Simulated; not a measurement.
# armchair VS2 nanoribbon (N = 6, bare edges): bands by functional and under strain, part 2 of 4

Aim: is the armchair VS2 nanoribbon (N = 6, bare edges) a metal or a semiconductor?

DFT PBE, plane waves, PAW; relaxation of a wire's period (the session's first sound run).

So far. Step 2 (Relaxing the period): The cell's length comes to 5.444 Å with an absolute moment of 3.56 μB a cell.

## 3. The wire at its relaxed period

This step: DFT PBE, plane waves, PAW; bands of a perfect wire.

At the relaxed period the bands are computed along the axis; those that cross an energy going forward count the channels that a perfect wire would open there.

The input, input.yaml:

```yaml
crystal:
  lattice:
    - [14.925, 0.0, 0.0]
    - [0.0, 9.98, 0.0]
    - [0.0, 0.0, 5.443528904]
  atoms:
    - { symbol: V, position: [0.264948182, 0.5, 0.007607773], spin: 0.2 }
    - { symbol: V, position: [0.445835415, 0.5, 0.010234763], spin: -0.22 }
    - { symbol: V, position: [0.655734724, 0.5, 0.99235669], spin: 0.05 }
    - { symbol: S, position: [0.228440226, 0.634371416, 0.330109514], spin: -0.31 }
    - { symbol: S, position: [0.228440226, 0.365628584, 0.330109514], spin: -0.31 }
    - { symbol: S, position: [0.448113041, 0.650606877, 0.339106037] }
    - { symbol: S, position: [0.448113041, 0.349393123, 0.339106037] }
    - { symbol: S, position: [0.656670585, 0.660531641, 0.325684835] }
    - { symbol: S, position: [0.656670585, 0.339468359, 0.325684835] }
    - { symbol: V, position: [0.344265276, 0.5, 0.49235669], spin: 0.05 }
    - { symbol: V, position: [0.554164585, 0.5, 0.510234763], spin: -0.22 }
    - { symbol: V, position: [0.735051818, 0.5, 0.507607773], spin: 0.2 }
    - { symbol: S, position: [0.343329415, 0.660531641, 0.825684835] }
    - { symbol: S, position: [0.343329415, 0.339468359, 0.825684835] }
    - { symbol: S, position: [0.551886959, 0.650606877, 0.839106037] }
    - { symbol: S, position: [0.551886959, 0.349393123, 0.839106037] }
    - { symbol: S, position: [0.771559774, 0.634371416, 0.830109514], spin: -0.31 }
    - { symbol: S, position: [0.771559774, 0.365628584, 0.830109514], spin: -0.31 }
magnetization:
  spin_polarized: true
kpoints:
  mp_grid: { grid: [1, 1, 15] }
  band_path: { path: ["Γ", Z], npoints: 50 }
scf:
  occupations: { method: fermi_dirac, width: 0.05 }
hamiltonian:
  xc: pbe
output:
  dos: { e_range: [-5, 4] }
  write_potential: true
  write_density: true
  volumetric_format: npy
  elf: true
```

Command:

```
> dft run input.yaml --threads 4 --pin off --max-ram 16384MiB --backend cpu --events-out ev --progress --plain --runs-dir out
```

Numbers of over 12 decimals in the logs are rounded to 6 here.

What it wrote:

```text
[...]
Crystal: 18 atoms, lattice volume = 810.822 Å³
Basis set: ecut = 420 eV, 15807 PW (Γ)
Bands: 95, of which v1, the nominal top of the filled ones, is band 75 counted from 1 (74 counted from 0)
Symmetry: 4 space group operations
[...]
k-points: 8 of 15 (time reversal used)
[...]
Starting moments: Σ|m| = 2.18 μB on 10 of 18 sites
[...]
SCF iter   1: F=—  HF=-28309.970722 eV  |F-HF|=—  |Δ(HF+E_count)|=         —  Δρ=2.04e-2 (↑2.04e-2 ↓1.95e-2)  dr2=2.44e1  dr2_m=8.42e-2  M=-1.323 μB ∫|m|=1.972 μB  β_m=0.30  ethr=3.10e-3  ⟨swp⟩=7.0  Hψ=6420  notcnv=0
[...]
SCF iter  20: F=-28309.923457 eV  HF=-28309.923457 eV  |F-HF|=1.31e-10  |Δ(HF+E_count)|=   2.63e-9  Δρ=1.72e-7 (↑1.49e-7 ↓1.72e-7)  dr2=3.05e-10  dr2_m=1.32e-10  M=-2.029 μB ∫|m|=3.545 μB  ethr=1.00e-12  ⟨swp⟩=9.4  Hψ=6702  notcnv=0
SCF 1 converged in 20 iterations: F = -28309.923457 eV  dr2 = 3.05e-10
[...]
WARN: The output density's exchange-correlation potential varies sharply where the density is thin. Do not read a vacuum level from v_tot or v_xc, or from such a field of the output density. On a cell that repeats whose density bears no net charge and no dipole along the vacuum's axis use v_es (v_loc + v_h of the components); under efield.dipole_correction with no amplitude use v_es + v_field, which holds any externa [...]
NSCF: frozen V_eff on 51 k-points
SCF converged after 20 iterations
Magnetization: -2.0287 μB (73.9857 up, 76.0143 down)
Absolute magnetization: 3.5612 μB (∫|ρ↑−ρ↓|, with the PAW one-centre terms)
[...]
Per-site moments (μB) at R_I (Å): [(0.203672, 0.914594), (-0.215303, 0.964335), (0.054808, 0.954774), (-0.308239, 0.938580), (-0.308239, 0.938580), (-0.00465955, 0.954774), (-0.00465955, 0.954774), (-0.016129, 0.914594), (-0.016129, 0.914594), (0.054808, 0.954774), (-0.215303, 0.964335), (0.203672, 0.914594), (-0.016129, 0.914594), (-0.016129, 0.914594), (-0.00465955, 0.954774), (-0.00465955, 0.954774), (-0.308239, 0.938580), (-0.308239, 0.938580)]
Free energy (F): -28309.923457 eV
[...]
Internal energy: -28309.871272 eV  (E = F + TS)
E sigma→0 (E₀):  -28309.897365 eV
Entropy (-TS):   -0.052185 eV (-2.899 meV/atom)
Fermi energy:    0.283998 eV
[...]
--- Band table (eV; the first three rows and the last of 16) ---
  k-point 0 ↑: bands = [... 71 lower, -0.2876, -0.2242, 0.3258, 0.5581, 0.5833, 0.6042, 0.6247, 0.7297, ... 16 higher]
  k-point 1 ↑: bands = [... 71 lower, -0.2910, -0.2234, 0.3102, 0.5699, 0.5734, 0.6182, 0.6200, 0.7432, ... 16 higher]
  k-point 2 ↑: bands = [... 71 lower, -0.3033, -0.2198, 0.2662, 0.5479, 0.6027, 0.6033, 0.6567, 0.7779, ... 16 higher]
  k-point 7 ↓: bands = [... 71 lower, -0.4990, -0.2161, -0.2043, -0.0731, -0.0541, 0.3902, 0.3959, 0.8820, ... 16 higher]
```

Wall time 4.9 min (4 threads of Arm Neoverse V1, shared host); peak memory 4.6 GiB; 19 min of CPU time.

In the SCF lines HF is the Harris–Foulkes energy and dr2 the Hartree energy of the density residual, in eV; the loop may stop once dr2 is under the threshold and the program's other checks hold. Hψ counts applications of the Hamiltonian.

Numbers from this step:

- band gap: 0 eV

Spin density in the cb plane at fractional x = 0.343, with atoms of V and S within 0.2 Å of it.

Ten even steps from '0' (-0.010 e/Å³) to '9' (0.063 e/Å³), each cell a mean:
```
111111111111111
111111111111111
111111111111111
111111111111111
111111111111111
111111111111111
111111111100111
111111111100110
111111111111100
111111232111100
111111273111111
211100194011112
211110183011111
111111253111111
111111222111100
111111111100100
111111111100111
111111111111111
111111111111111
111111111111111
111111111111111
111111111111111
111111111111111
111111111111111
```
Columns run along c (5.4 Å), rows up along b (10.0 Å). Atoms in or near the plane, at fractional coordinates: V at (0.49, 0.50), S at (0.83, 0.66), S at (0.83, 0.34).

ELF of down spins in the cb plane at fractional x = 0.343, with atoms of V and S within 0.2 Å of it. It is the smooth field of the valence electrons, not physical close to the nuclei.

Values, 24 rows by 15 columns, each cell a mean:
```
0.00 0.00 0.00 0.00 0.00 0.00 0.00 0.00 0.00 0.00 0.00 0.00 0.00 0.00 0.00
0.01 0.00 0.00 0.00 0.00 0.00 0.00 0.00 0.00 0.00 0.01 0.04 0.05 0.04 0.02
0.03 0.01 0.00 0.00 0.00 0.00 0.00 0.00 0.00 0.02 0.09 0.20 0.26 0.23 0.12
0.12 0.02 0.00 0.00 0.01 0.01 0.00 0.00 0.01 0.07 0.28 0.50 0.58 0.54 0.37
0.30 0.05 0.01 0.01 0.01 0.01 0.01 0.01 0.02 0.19 0.56 0.77 0.83 0.80 0.66
0.51 0.11 0.02 0.02 0.03 0.03 0.03 0.02 0.06 0.38 0.77 0.90 0.93 0.91 0.83
0.64 0.19 0.03 0.03 0.05 0.07 0.07 0.06 0.13 0.54 0.84 0.88 0.84 0.86 0.85
0.68 0.25 0.05 0.05 0.09 0.13 0.14 0.11 0.21 0.63 0.83 0.59 0.21 0.39 0.77
0.69 0.28 0.08 0.09 0.13 0.17 0.16 0.12 0.21 0.62 0.83 0.58 0.18 0.40 0.78
0.59 0.27 0.15 0.14 0.14 0.12 0.12 0.16 0.15 0.37 0.74 0.78 0.69 0.74 0.78
0.36 0.30 0.30 0.27 0.15 0.16 0.48 0.65 0.57 0.29 0.35 0.58 0.62 0.59 0.50
0.31 0.41 0.48 0.41 0.20 0.36 0.73 0.72 0.74 0.48 0.15 0.22 0.26 0.23 0.23
0.31 0.36 0.41 0.35 0.17 0.28 0.67 0.74 0.72 0.41 0.20 0.36 0.41 0.37 0.32
0.46 0.27 0.21 0.20 0.14 0.11 0.25 0.41 0.33 0.25 0.56 0.74 0.73 0.73 0.67
0.66 0.28 0.11 0.11 0.14 0.15 0.13 0.10 0.15 0.52 0.82 0.72 0.48 0.62 0.80
0.69 0.27 0.07 0.07 0.11 0.16 0.17 0.13 0.23 0.65 0.83 0.50 0.07 0.28 0.75
0.67 0.22 0.04 0.04 0.07 0.10 0.10 0.08 0.17 0.60 0.84 0.75 0.54 0.65 0.82
0.59 0.15 0.02 0.02 0.04 0.05 0.05 0.04 0.09 0.48 0.82 0.91 0.93 0.92 0.86
0.42 0.08 0.01 0.01 0.02 0.02 0.02 0.01 0.04 0.29 0.69 0.86 0.90 0.87 0.76
0.20 0.03 0.01 0.01 0.01 0.01 0.01 0.01 0.01 0.12 0.43 0.66 0.73 0.69 0.52
0.06 0.01 0.00 0.00 0.00 0.00 0.00 0.00 0.00 0.04 0.17 0.34 0.42 0.38 0.23
0.01 0.00 0.00 0.00 0.00 0.00 0.00 0.00 0.00 0.01 0.04 0.10 0.14 0.12 0.06
0.00 0.00 0.00 0.00 0.00 0.00 0.00 0.00 0.00 0.00 0.00 0.01 0.01 0.01 0.01
0.00 0.00 0.00 0.00 0.00 0.00 0.00 0.00 0.00 0.00 0.00 0.00 0.00 0.00 0.00
```
Columns run along c (5.4 Å), rows up along b (10.0 Å). Atoms in or near the plane, at fractional coordinates: V at (0.49, 0.50), S at (0.83, 0.66), S at (0.83, 0.34).

Valence density in the cb plane at fractional x = 0.343, with atoms of V and S within 0.2 Å of it. It is the smooth field of the valence electrons, not physical close to the nuclei.

Ten steps, logarithmic in the rise over the least value, from '0' (0 e/Å³) to '9' (14 e/Å³), each cell a mean:
```
000000000000000
000000000000000
000000000000000
000000000000000
000000000001110
100000000012332
200000000134443
210011111244344
311111111244344
211112233234443
221113677433333
222125899622222
221124798522222
211112455333433
211111222244444
310111111244234
210000001234444
100000000123433
000000000011221
000000000000000
000000000000000
000000000000000
000000000000000
000000000000000
```
Columns run along c (5.4 Å), rows up along b (10.0 Å). Atoms in or near the plane, at fractional coordinates: V at (0.49, 0.50), S at (0.83, 0.66), S at (0.83, 0.34).

Between Γ and Z the bands cross the Fermi level 1 times, so a perfect wire would conduct at least 0.5 G₀, with an absolute moment of 3.56 μB a cell.

## 4. Another level of theory, k-mesh 1×1×12

This step: DFT LDA, plane waves, PAW; bands of a perfect wire at the PBE geometry.

The atoms stay at the PBE geometry and the functional changes. At fixed atoms LDA and the gradient-corrected functionals usually give like bands; this run checks that. Against the first PBE run of this kind, the mesh along the wire has 12 points against 15.

Edit input.yaml of step 3 so:

```diff
@@ -27,3 +27,3 @@
 kpoints:
-  mp_grid: { grid: [1, 1, 15] }
+  mp_grid: { grid: [1, 1, 12] }
   band_path: { path: ["Γ", Z], npoints: 50 }
@@ -32,8 +32,2 @@
 hamiltonian:
-  xc: pbe
-output:
-  dos: { e_range: [-5, 4] }
-  write_potential: true
-  write_density: true
-  volumetric_format: npy
-  elf: true
+  xc: lda
```

What it wrote:

```text
[...]
Crystal: 18 atoms, lattice volume = 810.822 Å³
Basis set: ecut = 420 eV, 15807 PW (Γ)
Bands: 95, of which v1, the nominal top of the filled ones, is band 75 counted from 1 (74 counted from 0)
Symmetry: 4 space group operations
[...]
k-points: 7 of 12 (time reversal used)
[...]
Starting moments: Σ|m| = 2.18 μB on 10 of 18 sites
[...]
SCF iter   1: F=—  HF=-27607.461075 eV  |F-HF|=—  |Δ(HF+E_count)|=         —  Δρ=2.07e-2 (↑2.07e-2 ↓1.97e-2)  dr2=2.42e1  dr2_m=9.04e-2  M=-1.354 μB ∫|m|=1.881 μB  β_m=0.30  ethr=3.10e-3  ⟨swp⟩=7.1  Hψ=5615  notcnv=0
[...]
SCF iter  15: F=-27606.901765 eV  HF=-27606.901765 eV  |F-HF|=1.06e-10  |Δ(HF+E_count)|=   3.52e-8  Δρ=7.05e-8 (↑7.05e-8 ↓6.42e-8)  dr2=1.55e-10  dr2_m=7.79e-12  M=-2.132 μB ∫|m|=2.265 μB  ethr=1.00e-12  ⟨swp⟩=1.0  Hψ=3551  notcnv=0
SCF 1 converged in 15 iterations: F = -27606.901765 eV  dr2 = 1.55e-10
[...]
SCF converged after 15 iterations
Magnetization: -2.1315 μB (73.9342 up, 76.0658 down)
Absolute magnetization: 2.2690 μB (∫|ρ↑−ρ↓|, with the PAW one-centre terms)
[...]
Per-site moments (μB) at R_I (Å): [(0.016078, 0.914594), (-0.024983, 0.964335), (-0.030349, 0.954774), (-0.287299, 0.938580), (-0.287299, 0.938580), (-0.0097985, 0.954774), (-0.0097985, 0.954774), (-0.011302, 0.914594), (-0.011302, 0.914594), (-0.030349, 0.954774), (-0.024983, 0.964335), (0.016078, 0.914594), (-0.011302, 0.914594), (-0.011302, 0.914594), (-0.0097985, 0.954774), (-0.0097985, 0.954774), (-0.287299, 0.938580), (-0.287299, 0.938580)]
Free energy (F): -27606.901765 eV
[...]
Internal energy: -27606.832346 eV  (E = F + TS)
E sigma→0 (E₀):  -27606.867055 eV
Entropy (-TS):   -0.069419 eV (-3.857 meV/atom)
Fermi energy:    0.040575 eV
[...]
--- Band table (eV; the first three rows and the last of 14) ---
  k-point 0 ↑: bands = [... 71 lower, -0.4628, -0.4440, 0.0461, 0.2638, 0.2937, 0.3828, 0.4423, 0.5023, ... 16 higher]
  k-point 1 ↑: bands = [... 71 lower, -0.4692, -0.4447, 0.0269, 0.2826, 0.3113, 0.3575, 0.4348, 0.5312, ... 16 higher]
  k-point 2 ↑: bands = [... 71 lower, -0.4926, -0.4436, -0.0306, 0.3089, 0.3349, 0.3550, 0.4045, 0.5919, ... 16 higher]
  k-point 6 ↓: bands = [... 71 lower, -0.7423, -0.4007, -0.4007, -0.1621, -0.1621, 0.0559, 0.0559, 0.5420, ... 16 higher]
```

Elapsed: 3.9 min, on 4 threads; peak memory 4.5 GiB; 16 min of CPU time.

Numbers from this step:

| Quantity | Value |
| --- | --- |
| energy at zero smearing | -27606.8671 eV |
| total moment | -2.132 μB |
| absolute moment | 2.269 μB |

Site moment by atom:

```
atom  site moment (μB)
  V1             0.016
  V2            -0.025
  V3            -0.030
  S4            -0.287
  S5            -0.287
  S6            -0.010
  S7            -0.010
  S8            -0.011
  S9            -0.011
 V10            -0.030
 V11            -0.025
 V12             0.016
 S13            -0.011
 S14            -0.011
 S15            -0.010
 S16            -0.010
 S17            -0.287
 S18            -0.287
```

Bands cross the Fermi level, as under PBE at the relaxed period, with an absolute moment of 2.27 μB a cell.

## 5. Levels at the same atoms, k-mesh 1×1×12

This step: DFT PBEsol, plane waves, PAW; bands of a perfect wire at the PBE geometry.

The atoms stay at the PBE geometry and the functional changes. At fixed atoms LDA and the gradient-corrected functionals usually give like bands; this run checks that. Against the first PBE run of this kind, the mesh along the wire has 12 points against 15.

Edit input.yaml of step 4 so:

```diff
@@ -32,2 +32,2 @@
 hamiltonian:
-  xc: lda
+  xc: pbesol
```

What it wrote:

```text
[...]
Crystal: 18 atoms, lattice volume = 810.822 Å³
Basis set: ecut = 420 eV, 15807 PW (Γ)
Bands: 95, of which v1, the nominal top of the filled ones, is band 75 counted from 1 (74 counted from 0)
Symmetry: 4 space group operations
[...]
k-points: 7 of 12 (time reversal used)
[...]
Starting moments: Σ|m| = 2.18 μB on 10 of 18 sites
[...]
k-point 0 ↑: bands = [... 71 lower, -0.2859, -0.2604, 0.2608, 0.5070, 0.5490, 0.5727, 0.6417, 0.7027, ... 16 higher]
  k-point 1 ↑: bands = [... 71 lower, -0.2927, -0.2606, 0.2395, 0.5257, 0.5494, 0.5697, 0.6328, 0.7301, ... 16 higher]
  k-point 2 ↑: bands = [... 71 lower, -0.3171, -0.2582, 0.1773, 0.5031, 0.5769, 0.5987, 0.6230, 0.7889, ... 16 higher]
  k-point 6 ↓: bands = [... 71 lower, -0.5654, -0.2317, -0.2317, -0.0596, -0.0596, 0.2584, 0.2584, 0.7802, ... 16 higher]
[key lines of the parts left out:]
SCF converged after 17 iterations
Magnetization: -2.1766 μB (73.9117 up, 76.0883 down)
Free energy (F): -27941.373402 eV
Fermi energy:    0.234593 eV
```

The job ended after 4.1 min (4 threads; peak memory 4.5 GiB; 16 min of CPU time).

Bands cross the Fermi level, as under PBE at the relaxed period, with an absolute moment of 2.59 μB a cell.

## 6. Levels at the same atoms, k-mesh 1×1×12 (run 2)

This step: DFT PBE, plane waves, PAW; bands of a perfect wire at the PBE geometry.

The same atoms without spin show what the magnetic order does to the bands. Against the first PBE run of this kind, the mesh along the wire has 12 points against 15.

The input, input.yaml:

```yaml
crystal:
  lattice:
    - [14.925, 0.0, 0.0]
    - [0.0, 9.98, 0.0]
    - [0.0, 0.0, 5.443528904]
  atoms:
    - { symbol: V, position: [0.264948182, 0.5, 0.007607773] }
    - { symbol: V, position: [0.445835415, 0.5, 0.010234763] }
    - { symbol: V, position: [0.655734724, 0.5, 0.99235669] }
    - { symbol: S, position: [0.228440226, 0.634371416, 0.330109514] }
    - { symbol: S, position: [0.228440226, 0.365628584, 0.330109514] }
    - { symbol: S, position: [0.448113041, 0.650606877, 0.339106037] }
    - { symbol: S, position: [0.448113041, 0.349393123, 0.339106037] }
    - { symbol: S, position: [0.656670585, 0.660531641, 0.325684835] }
    - { symbol: S, position: [0.656670585, 0.339468359, 0.325684835] }
    - { symbol: V, position: [0.344265276, 0.5, 0.49235669] }
    - { symbol: V, position: [0.554164585, 0.5, 0.510234763] }
    - { symbol: V, position: [0.735051818, 0.5, 0.507607773] }
    - { symbol: S, position: [0.343329415, 0.660531641, 0.825684835] }
    - { symbol: S, position: [0.343329415, 0.339468359, 0.825684835] }
    - { symbol: S, position: [0.551886959, 0.650606877, 0.839106037] }
    - { symbol: S, position: [0.551886959, 0.349393123, 0.839106037] }
    - { symbol: S, position: [0.771559774, 0.634371416, 0.830109514] }
    - { symbol: S, position: [0.771559774, 0.365628584, 0.830109514] }
kpoints:
  mp_grid: { grid: [1, 1, 12] }
  band_path: { path: ["Γ", Z], npoints: 50 }
scf:
  occupations: { method: fermi_dirac, width: 0.05 }
hamiltonian:
  xc: pbe
```

What it wrote:

```text
[...]
Crystal: 18 atoms, lattice volume = 810.822 Å³
Basis set: ecut = 420 eV, 15807 PW (Γ)
Bands: 93, of which v1, the nominal top of the filled ones, is band 75 counted from 1 (74 counted from 0)
Symmetry: 4 space group operations
[...]
k-points: 7 of 12 (time reversal used)
[...]
--- Band table (eV; the first three rows and the last of 7) ---
  k-point 0: bands = [... 71 lower, -0.2511, -0.2120, 0.2475, 0.2683, 0.2747, 0.6138, 0.6658, 0.7394, ... 14 higher]
  k-point 1: bands = [... 71 lower, -0.2590, -0.2120, 0.2497, 0.2552, 0.2795, 0.5914, 0.6565, 0.7657, ... 14 higher]
  k-point 2: bands = [... 71 lower, -0.2865, -0.2098, 0.1974, 0.2560, 0.3080, 0.5459, 0.6224, 0.8198, ... 14 higher]
  k-point 6: bands = [... 71 lower, -0.5275, -0.1367, -0.1367, 0.3235, 0.3235, 0.3292, 0.3292, 0.8599, ... 14 higher]
[key lines of the parts left out:]
SCF converged after 10 iterations
Free energy (F): -28309.648438 eV
Fermi energy:    0.293387 eV
```

Wall time 1.8 min (4 threads); peak memory 3.2 GiB; 7 min of CPU time.

Bands cross the Fermi level, as under PBE at the relaxed period.

[end of part 2 of 4]

[Logs are printed without paths, hosts, clocks, repeated set-up lines and the standing remarks that a program may print on its own settings, such as how far it seeks lower states.]

[Hosts, paths, dates, database ids (printed as entryN), source tags and the programs' standing remarks are cut or masked in the printed files.]
